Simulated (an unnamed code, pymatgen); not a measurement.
**What does LaBe2 look like in a diffractometer?**

Space group P6/mmm (no. 191), a = 4.2628 Å, c = 3.6958 Å.

```csv
site,atom,x,y,z
1a,La,0,0,0
2d,Be,2/3,1/3,1/2
```

The structure is made up (other elements in a known structure type) and was relaxed with DFT (r2SCAN) in that symmetry; it need not be stable.

Q: Which lines appear with neutrons of λ = 2.52 Å between 0° and 150°, and how strong are they (lines of intensity 1 or more; no thermal factor)?

| 2θ (°) | d (Å) | I | hkl |
| --- | --- | --- | --- |
| 39.867 | 3.6958 | 3.9 | 001 |
| 57.686 | 2.6119 | 59.7 | 101 |
| 72.478 | 2.1314 | 47.7 | 110 |
| 85.978 | 1.8479 | 13.2 | 002 |
| 86.066 | 1.8464 | 7.5 | 111 |
| 99.461 | 1.6513 | 32.4 | 201 |
| 128.962 | 1.3962 | 76.6 | 112 |
| 149.691 | 1.3054 | 100.0 | 211 |

The strongest lines are 211 at 149.69°, 112 at 128.96° and 101 at 57.69°. Calculated with pymatgen: kinematic powder neutron diffraction, constant wavelength, bound coherent scattering lengths of natural elements, Lorentz factor 1/(sin² θ cos θ), nuclear scattering alone.

Intensity goes as |F|² × multiplicity × Lorentz factor, with F = Σ b exp(−B s²) × Σ exp 2πi(hx + ky + lz) over the elements, s = sin θ/λ (b in fm):

| hkl | s (Å⁻¹) | La: b·T × phase sum | Be: b·T × phase sum | abs F | m | L | I |
| --- | --- | --- | --- | --- | --- | --- | --- |
| 211 | 0.383 | 8.24 × (1.00) | 7.79 × (1.00) | 16.0 | 24 | 4.1 | 100.0 |
| 112 | 0.358 | 8.24 × (1.00) | 7.79 × (2.00) | 23.8 | 12 | 2.9 | 76.6 |
| 002 | 0.271 | 8.24 × (1.00) | 7.79 × (2.00) | 23.8 | 2 | 2.9 | 13.2 |

For 211, |F| is 67 % of what all atoms in phase would give; for 211 it is 67 %.

Wall times of the underlying runs (LaBe2), all on 4 threads of Arm Neoverse V2, shared host:

| program | run | level | atoms | k-mesh | cutoff | wall time |
| --- | --- | --- | --- | --- | --- | --- |
| pymatgen | neutron powder pattern | – | – | – | – | 1.2 s |
| unnamed code | cell relaxation | r2SCAN | 3 | 8×8×7 | 500 eV | 6.8 s |

[Logs are printed without paths, hosts, clocks, repeated set-up lines and the standing remarks that a program may print on its own settings, such as how far it seeks lower states.]

[A formula made up here can match a known compound.]
